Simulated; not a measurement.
Records of electronic-structure calculations.

MoPb2 (built on the sites of a database entry of Ge2Mo): phonons and vibrational spectra. Symmetry: I4/mmm, No. 139, tetragonal system. The conventional cell has a = 3.639 Å, b = 3.639 Å, c = 9.747 Å, α = 90.00°, β = 90.00°, γ = 90.00°. Pb has 4 Mo at 2.98 Å and 5 Pb at 3.01 to 3.18 Å nearest. Mo has 8 Pb at 2.98 Å nearest. Farther neighbours are not listed. The calculation used DFT PBEsol, scalar-relativistic, plane waves, PAW, with cutoff 420 eV, 16×16×16 k-mesh, 2×2×2 q-mesh, Methfessel-Paxton occupations, smearing width 0.2 eV in one of its runs. The space group after relaxation (within 0.01 Å) is I4/mmm and the volume per atom is 21.5 Å³. The electronic character is no gap on this mesh and the highest optical mode at the zone centre (no LO-TO term) is 150 cm⁻¹. The lowest optical zone-centre mode is 98.7 cm⁻¹, the lowest mode on the q mesh (acoustic modes at Γ apart) is 58.5 cm⁻¹ and the highest frequency on the path or at a solved wavevector is 166 cm⁻¹. The zero-point energy per atom is 19.6 meV. The heat capacity at 300 K is 24.4 J/(mol atoms K). The vibrational entropy at 300 K is 44.0 J/(mol atoms K) and the Debye temperature (second moment) is 206 K. The imaginary modes on the 2×2×2 q mesh are none. It took 5 runs, 5.8 min in all on 8 threads of Intel Xeon 6975P-C (Granite Rapids), shared host (the runs of this entry). The structure is a minimum as far as tested: no mode is imaginary at the 4 irreducible wavevectors of the 2×2×2 mesh, and the softest away from the acoustic zeros lies at 58 cm⁻¹. The optical modes at Γ span 99 to 150 cm⁻¹. The structure was built from a prototype and need not be the compound's stable phase. The program's warnings: eigensolver not converged and phonon interpolation lacks quadrupole term. With no gap, or one that is small against the smearing, the frequencies hang on the k mesh and the smearing, most of all near Kohn anomalies. Spin-orbit coupling is left out, which can matter for the heavy elements here. A phonon run warned that its eigensolver left some bands unconverged in a pass. The starting cell was built on a prototype and not taken from a measurement, so the phase need not exist. The q mesh stands for a supercell only 7.3 Å across, so branches between the solved wavevectors are rough. These are harmonic frequencies at zero temperature: anharmonic shifts, linewidths and thermal expansion are left out.

[Hosts, paths, dates, database ids (printed as entryN), source tags and the programs' standing remarks are cut or masked in the printed files.]
